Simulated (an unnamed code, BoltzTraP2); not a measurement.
# Strain and the band edges of La2AsN (invented, CuAu-ordered zincblende type)

Wanted: volume and shear deformation potentials of La2AsN (invented, CuAu-ordered zincblende type), with elastic constants from the same runs. The cell was relaxed beforehand at this level; its volume lies 30.6 % under that of the starting entry.

Calculated with the unnamed code; DFT PBE, scalar-relativistic, plane waves, PAW.

### Step 1. Starting point

The structure is tetragonal, space group P-4m2 (No. 115). The conventional cell has a = 4.373 Å, b = 4.373 Å, c = 6.097 Å, α = 90.00°, β = 90.00°, γ = 90.00°. Nearest to N lie 4 La at 2.46 Å. Nearest to As lie 4 La at 2.91 Å. Nearest to La lie 2 N at 2.46 Å and 2 As at 2.91 Å. Farther neighbours and most contacts between anions are not listed.

As a file:

```
N As La
1.0
     4.37309    0.00000    0.00000
     0.00000    4.37309    0.00000
     0.00000    0.00000    6.09660
N As La
1 1 2
Direct
  0.00000 0.00000 0.00000
  0.50000 0.50000 0.50000
  0.00000 0.50000 0.18619
  0.50000 0.00000 0.81381
```

### Step 2. Tight relaxation

The runs that follow take small differences, which need a base closer to rest than an ordinary relaxation gives.

The input, input.yaml:

```yaml
crystal:
  lattice:
    - [4.3730898271, 0.0, 0.0]
    - [0.0, 4.3730898271, 0.0]
    - [0.0, 0.0, 6.0965997561]
  atoms:
    - { symbol: "N", position: [0.0, 0.0, 0.0] }
    - { symbol: As, position: [0.5, 0.5, 0.5] }
    - { symbol: La, position: [0.0, 0.5, 0.1861944839] }
    - { symbol: La, position: [0.5, 0.0, 0.8138055161] }
kpoints:
  mp_grid: { grid: [8, 8, 6] }
hamiltonian:
  xc: pbe
scf:
  occupations: { method: fixed }
output:
  forces: true
  stress: true
  eigenvalues: true
  write_density: true
  write_potential: true
  elf: true
  volumetric_format: npy
relax:
  adjacent_minimum: "off"
  f_tol: 0.001
  max_steps: 60
  cell: { stress_tol: 0.01 }
```

Started as:

```bash
$ dft run input.yaml --threads 2 --pin off --max-ram 5120MiB --backend cpu --events-out ev --progress --plain --runs-dir out
```

Numbers of over 12 decimals in the logs are rounded to 6 here.

Log:

```text
Engine: dft, x86_64-unknown-linux-gnu
Pseudopotentials: kind: paw
Pseudopotential: N, paw, valence charge 5, recommended cutoff 420 eV (normal), N.paw
Pseudopotential: As, paw, valence charge 15, recommended cutoff 420 eV (normal), As.paw
Pseudopotential: La, paw, valence charge 11, recommended cutoff 420 eV (normal), La.paw
Functional definition: PBE
  parameter kappa = 0.804
[...]
F+E_penalty+E_count = -17744.71293346 eV   max|allowed force component| = 1.189e-4 eV/Å   (the final SCF, on the basis selected at the relaxed cell)
  cell:  # Å, volume = 116.5588 Å³
    - [4.380527, 0.0, 0]
    - [0.0, 4.380527, 0.0]
    - [0, 0.0, 6.074246]
  atoms:
    - { symbol: N, position: [0, 0.0, 0] }
    - { symbol: As, position: [0.5, 0.5, 0.5] }
    - { symbol: La, position: [0, 0.5, 0.185724] }
    - { symbol: La, position: [0.5, 0.0, 0.814276] }
[key lines of the parts left out:]
SCF converged after 6 iterations
Free energy (F): -17744.712933 eV
Fermi energy:    8.052742 eV
P = ⅓ Tr σ = -0.0002 GPa (-0.002 kbar)
```

Elapsed: 64 s, on 2 threads of AMD EPYC 7R43, shared host; peak memory 0.53 GiB; 2.1 min of CPU time.

Step by step:

```tsv
step	energy less that of the first step (eV)	largest force component (eV/Å)	pressure (GPa)	volume (Å³)
1	0.0000	0.0016	0.00	116.59
2	0.0000	0.0026	0.00	116.59
3	0.0000	0.0039	0.00	116.58
4	0.0000	0.0010	0.00	116.56
5	0.0000	0.0001	0.00	116.56
6*	0.0000	0.0001	0.00	116.56
```

Relaxation steps marked * repeat the geometry before them on a plane-wave basis chosen anew for their cell, so energy and pressure can jump there.

Forces are held to the 8 operations that the run works with; a distortion that breaks them can't arise in this run.

```tsv
conventional cell, symmetrised	before	after	change
a (Å)	4.373	4.381	+0.2 %
b (Å)	4.373	4.381	+0.2 %
c (Å)	6.097	6.074	-0.4 %
volume (Å³/atom)	29.15	29.14	-0.0 %
```

The relaxed structure:

```xyz
4
Lattice="4.3805 0.0000 0.0000 0.0000 4.3805 0.0000 0.0000 0.0000 6.0742" Properties=species:S:1:pos:R:3 pbc="T T T"
N     0.0000    0.0000    0.0000
As    2.1903    2.1903    3.0371
La    0.0000    2.1903    1.1281
La    2.1903    0.0000    4.9461
```

Numbers from this step:

- free energy: -17744.7129 eV
- pressure: -2.22e-4 GPa
- energy per atom: -4436.1782 eV
- volume per atom: 29.14 Å³
- VBM k: 0, 0, 0
- CBM k: 0, 0, 0
- gap on the ground-state mesh: 0.3645 eV
- direct gap on the ground-state mesh: 0.3645 eV

### Step 3. Effective masses

Central differences along 13 directions give the curvature at each extremum. Two step lengths are used, which the caption names.

The input, input.yaml:

```yaml
crystal:
  lattice:
    - [4.3805266614, 0.0, 0.0]
    - [0.0, 4.3805266614, 0.0]
    - [0.0, 0.0, 6.07424587]
  atoms:
    - { symbol: "N", position: [0.0, 0.0, 0.0] }
    - { symbol: As, position: [0.5, 0.5, 0.5] }
    - { symbol: La, position: [0.0, 0.5, 0.1857241212] }
    - { symbol: La, position: [0.5, 0.0, 0.8142758788] }
kpoints:
  mp_grid: { grid: [8, 8, 6] }
hamiltonian:
  xc: pbe
scf:
  occupations: { method: gaussian, width: 0.01 }
  n_extra_bands: 10
output:
  eigenvalues: true
  eigenstates:
    kpoints:
      - [0.0, 0.0, 0.0]
      - [0.00557746, 0.0, 0.0]
      - [0.0, 0.00557746, 0.0]
      - [0.0, 0.0, 0.00773397]
      - [0.00394386, 0.00394386, 0.0]
      - [0.00394386, -0.00394386, 0.0]
      - [0.00394386, 0.0, 0.005468743]
      - [0.00394386, 0.0, -0.005468743]
      [... 151 more points cut here ...]
checkpoint:
  read: start.run
  write: ck
  compress: false
  write_wavefunctions: false
  write_every: 100000
```

Log:

```text
Warning: checkpoint.read: basis.xc_grid differs: saved 2, current 1 (points along each axis for each point of the dense box; where the key is left out runs that use forces, runs that use the stress, dielectric runs by a finite field, finite-displacement phonons, runs of phonons.displacement_patterns under a GGA or a meta-GGA, phonons by method: dfpt, dielectric runs by the response, runs on support functions, runs on [...]
[...]
--- Band table (eV; the first three rows and the last of 60) ---
  k-point 0: bands = [... 17 lower, 6.3952, 6.4717, 8.0527, 8.0527, 8.4173, 9.9422, 10.7101, 10.7671, ... 6 higher]
  k-point 1: bands = [... 17 lower, 6.4494, 6.4494, 7.9251, 7.9251, 8.6990, 10.0034, 10.7104, 10.8035, ... 6 higher]
  k-point 2: bands = [... 17 lower, 6.5857, 6.5857, 7.6556, 7.6556, 9.1289, 10.1559, 10.7109, 10.7683, ... 6 higher]
  k-point 59: bands = [... 17 lower, 7.0423, 7.0423, 7.4113, 7.7516, 9.4012, 9.9857, 10.1592, 10.1592, ... 6 higher]
[key lines of the parts left out:]
SCF converged after 2 iterations
Free energy (F): -17744.712932 eV
Fermi energy:    8.235112 eV
```

Wall time 24 s (2 threads); peak memory 0.6 GiB.

This step gave:

* gap: 0.3646 eV
* gap on the ground-state mesh: 0.3646 eV
* direct gap on the ground-state mesh: 0.3646 eV
* least direct gap at the extrema: 0.3646 eV

Principal masses from central differences at 0.008 and 0.03 1/Å; none where several bands meet, where no mass tensor could be fitted or where the gap at the point is too small for a parabola. Band extrema:

```tsv
band	point	k1	k2	k3	valleys in the zone	degeneracy	E - E_VBM (eV)	direct gap there (eV)	m1 (m_e)	m2 (m_e)	m3 (m_e)	DOS mass of one valley (m_e)	conductivity mass (m_e)	non-parabolicity (1/eV)
conduction	Γ	0	0	0	1	1	0.3646	0.3646	0.256	0.256	0.319	0.276	0.274	-
valence	Γ	0	0	0	1	2	0	0.3646	-	-	-	-	-	-
valence	Γ-M 0.80	0.3995	0.3995	0	4	1	-0.2016	1.341	0.883	1.56	2.14	1.44	1.34	-
```

The refined gap is 0.365 eV, within a few meV of the value on the ground-state mesh. Spin–orbit coupling is left out, and with these heavy atoms it can move the edges and change the masses.

### Step 4. Strained cell: uniform, +0.5 %

Uniform scaling of the cell gives the volume potentials and the stiffness against it.

The cell differs from the one that the last finished run ended in (a 4.381 → 4.402 Å, b 4.381 → 4.402 Å, c 6.074 → 6.105 Å).

The input, input.yaml:

```yaml
crystal:
  lattice:
    - [4.4024292947, 0.0, 0.0]
    - [0.0, 4.4024292947, 0.0]
    - [0.0, 0.0, 6.1046170993]
  atoms:
    - { symbol: "N", position: [0.0, 0.0, 0.0] }
    - { symbol: As, position: [0.5, 0.5, 0.5] }
    - { symbol: La, position: [0.0, 0.5, 0.1857241212] }
    - { symbol: La, position: [0.5, 0.0, 0.8142758788] }
kpoints:
  mp_grid: { grid: [6, 6, 6] }
hamiltonian:
  xc: pbe
scf:
  occupations: { method: gaussian, width: 0.01 }
  n_extra_bands: 8
output:
  forces: true
  stress: true
  eigenvalues: true
  eigenstates: { kpoints: [[0.0, 0.0, 0.0], [0.0, 0.0, 0.0]] }
  write_potential: true
  volumetric_format: npy
relax:
  adjacent_minimum: "off"
  f_tol: 0.002
  max_steps: 30
```

Log:

```text
[...]
k-point 39: bands = [... 17 lower, 6.8919, 6.8919, 7.2529, 7.5926, 9.1986, 9.8238, 9.9855, 9.9855, ... 4 higher]
--- Relaxed structure (4 steps of the walk, 3 accepted, 0 SCFs on fresh bases) ---
  F+E_penalty+E_count = -17744.70681371 eV   max|allowed force component| = 2.756e-5 eV/Å
  atoms:
    - { symbol: N, position: [0, 0.0, 0.0] }
    - { symbol: As, position: [0.5, 0.5, 0.5] }
    - { symbol: La, position: [0, 0.5, 0.185968] }
    - { symbol: La, position: [0.5, 0.0, 0.814032] }
[key lines of the parts left out:]
SCF converged after 4 iterations
Free energy (F): -17744.706814 eV
Fermi energy:    8.057874 eV
P = ⅓ Tr σ = -0.8769 GPa (-8.769 kbar)
```

Wall time 27 s (2 threads); peak memory 0.5 GiB.

No atom moved by 0.005 Å in the relaxation.

From the run's Fermi level; bands 1 to 21 are filled. Levels at the listed points:

```tsv
k1	k2	k3	band 19 (eV)	band 20 (eV)	band 21 (eV)	band 22 (eV)	band 23 (eV)	band 24 (eV)
0	0	0	-1.724	-0.1792	-0.1792	0.179	1.71	2.455
0	0	0	-1.724	-0.1792	-0.1792	0.179	1.71	2.455
```

The pressure is -0.88 GPa.

### Step 5. Strained cell: uniform, -0.5 %

The opposite sign, so that central differences cancel the even orders.

The cell differs from the one that the last finished run ended in (a 4.402 → 4.359 Å, b 4.402 → 4.359 Å, c 6.105 → 6.044 Å).

input.yaml, as its differences from that of step 4:

```diff
@@ -2,5 +2,5 @@
   lattice:
-    - [4.4024292947, 0.0, 0.0]
-    - [0.0, 4.4024292947, 0.0]
-    - [0.0, 0.0, 6.1046170993]
+    - [4.3586240281, 0.0, 0.0]
+    - [0.0, 4.3586240281, 0.0]
+    - [0.0, 0.0, 6.0438746406]
   atoms:
```

Log:

```text
[...]
Crystal: 4 atoms, lattice volume = 114.819 Å³
Basis set: ecut = 420 eV, 2261 PW (Γ), exchange–correlation on 60×60×90 points (8 copies of the dense FFT grid, shifted against one another)
Bands: 29, of which v1, the nominal top of the filled ones, is band 21 counted from 1 (20 counted from 0)
Symmetry: 8 space group operations
[...]
k-point 39: bands = [... 17 lower, 7.1979, 7.1979, 7.5755, 7.9154, 9.6080, 10.1499, 10.3376, 10.3376, ... 4 higher]
--- Relaxed structure (3 steps of the walk, 2 accepted, 0 SCFs on fresh bases) ---
  F+E_penalty+E_count = -17744.70652811 eV   max|allowed force component| = 7.801e-5 eV/Å
  atoms:
    - { symbol: N, position: [0, 0.0, 0.0] }
    - { symbol: As, position: [0.5, 0.5, 0.5] }
    - { symbol: La, position: [0, 0.5, 0.185636] }
    - { symbol: La, position: [0.5, 0.0, 0.814364] }
[key lines of the parts left out:]
SCF converged after 6 iterations
Free energy (F): -17744.706528 eV
Fermi energy:    8.418036 eV
P = ⅓ Tr σ = 0.9460 GPa (9.460 kbar)
```

The job ended after 17 s (2 threads; peak memory 0.51 GiB; 34 s of CPU time).

No atom moved by 0.005 Å in the relaxation.

From the run's Fermi level; bands 1 to 21 are filled. Levels at the listed points:

```tsv
k1	k2	k3	band 19 (eV)	band 20 (eV)	band 21 (eV)	band 22 (eV)	band 23 (eV)	band 24 (eV)
0	0	0	-1.805	-0.1858	-0.1858	0.1856	1.701	2.493
0	0	0	-1.805	-0.1858	-0.1858	0.1856	1.701	2.493
```

The pressure is 0.95 GPa.

### Step 6. Strained cell: along x, +0.5 %

A stretch along x gives the potentials and stresses for that axis.

The cell differs from the one that the last finished run ended in (a 4.359 → 4.402 Å, b 4.359 → 4.381 Å, c 6.044 → 6.074 Å).

input.yaml, as its differences from that of step 5:

```diff
@@ -2,5 +2,5 @@
   lattice:
-    - [4.3586240281, 0.0, 0.0]
-    - [0.0, 4.3586240281, 0.0]
-    - [0.0, 0.0, 6.0438746406]
+    - [4.4024292947, 0.0, 0.0]
+    - [0.0, 4.3805266614, 0.0]
+    - [0.0, 0.0, 6.07424587]
   atoms:
```

Log:

```text
[...]
Crystal: 4 atoms, lattice volume = 117.142 Å³
Basis set: ecut = 420 eV, 2313 PW (Γ), exchange–correlation on 60×60×90 points (8 copies of the dense FFT grid, shifted against one another)
Bands: 29, of which v1, the nominal top of the filled ones, is band 21 counted from 1 (20 counted from 0)
Symmetry: 4 space group operations
[...]
k-point 63: bands = [... 17 lower, 6.9880, 7.0013, 7.3658, 7.6975, 9.3277, 9.9324, 10.0945, 10.1057, ... 4 higher]
--- Relaxed structure (4 steps of the walk, 4 accepted, 0 SCFs on fresh bases) ---
  F+E_penalty+E_count = -17744.71092260 eV   max|allowed force component| = 7.813e-4 eV/Å
  atoms:
    - { symbol: N, position: [0.0, 0.0, -0.000331262] }
    - { symbol: As, position: [0.5, 0.5, 0.499527] }
    - { symbol: La, position: [0.0, 0.5, 0.186058] }
    - { symbol: La, position: [0.5, 0.0, 0.814746] }
[key lines of the parts left out:]
SCF converged after 4 iterations
Free energy (F): -17744.710923 eV
Fermi energy:    8.179051 eV
P = ⅓ Tr σ = -0.3025 GPa (-3.025 kbar)
```

It took 37 s on 2 threads; peak memory 0.56 GiB.

No atom moved by 0.005 Å in the relaxation.

From the run's Fermi level; bands 1 to 21 are filled. Levels at the listed points:

```tsv
k1	k2	k3	band 19 (eV)	band 20 (eV)	band 21 (eV)	band 22 (eV)	band 23 (eV)	band 24 (eV)
0	0	0	-1.751	-0.1931	-0.1814	0.1814	1.704	2.459
0	0	0	-1.751	-0.1931	-0.1814	0.1814	1.704	2.459
```

### Step 7. Strained cell: along x, -0.5 %

The opposite sign, so that central differences cancel the even orders.

The cell differs from the one that the last finished run ended in (a 4.402 → 4.359 Å).

input.yaml, as its differences from that of step 6:

```diff
@@ -2,3 +2,3 @@
   lattice:
-    - [4.4024292947, 0.0, 0.0]
+    - [4.3586240281, 0.0, 0.0]
     - [0.0, 4.3805266614, 0.0]
```

Log:

```text
[...]
Crystal: 4 atoms, lattice volume = 115.976 Å³
Basis set: ecut = 420 eV, 2293 PW (Γ), exchange–correlation on 60×60×90 points (8 copies of the dense FFT grid, shifted against one another)
Bands: 29, of which v1, the nominal top of the filled ones, is band 21 counted from 1 (20 counted from 0)
Symmetry: 4 space group operations
[...]
k-point 63: bands = [... 17 lower, 7.0853, 7.0994, 7.4600, 7.8078, 9.4749, 10.0391, 10.2146, 10.2271, ... 4 higher]
--- Relaxed structure (5 steps of the walk, 5 accepted, 0 SCFs on fresh bases) ---
  F+E_penalty+E_count = -17744.71079666 eV   max|allowed force component| = 8.103e-5 eV/Å
  atoms:
    - { symbol: N, position: [0, 0, 0.000340268] }
    - { symbol: As, position: [0.500000, 0.5, 0.500479] }
    - { symbol: La, position: [0, 0.5, 0.185547] }
    - { symbol: La, position: [0.500000, 0, 0.813634] }
[key lines of the parts left out:]
SCF converged after 5 iterations
Free energy (F): -17744.710797 eV
Fermi energy:    8.299512 eV
P = ⅓ Tr σ = 0.3213 GPa (3.213 kbar)
```

Elapsed: 40 s, on 2 threads; peak memory 0.52 GiB.

Hardly anything moved in the relaxation; the energy changed by under 0.2 meV an atom.

From the run's Fermi level; bands 1 to 21 are filled. Levels at the listed points:

```tsv
k1	k2	k3	band 19 (eV)	band 20 (eV)	band 21 (eV)	band 22 (eV)	band 23 (eV)	band 24 (eV)
0	0	0	-1.784	-0.1894	-0.1773	0.1773	1.702	2.485
0	0	0	-1.784	-0.1894	-0.1773	0.1773	1.702	2.485
```

[end of part 1 of 2]

[Launcher and loader lines and one remark on files are left out of these logs.]

[Logs are printed without paths, hosts, clocks, repeated set-up lines and the standing remarks that a program may print on its own settings, such as how far it seeks lower states.]

[Hosts, paths, dates, database ids (printed as entryN), source tags and the programs' standing remarks are cut or masked in the printed files.]
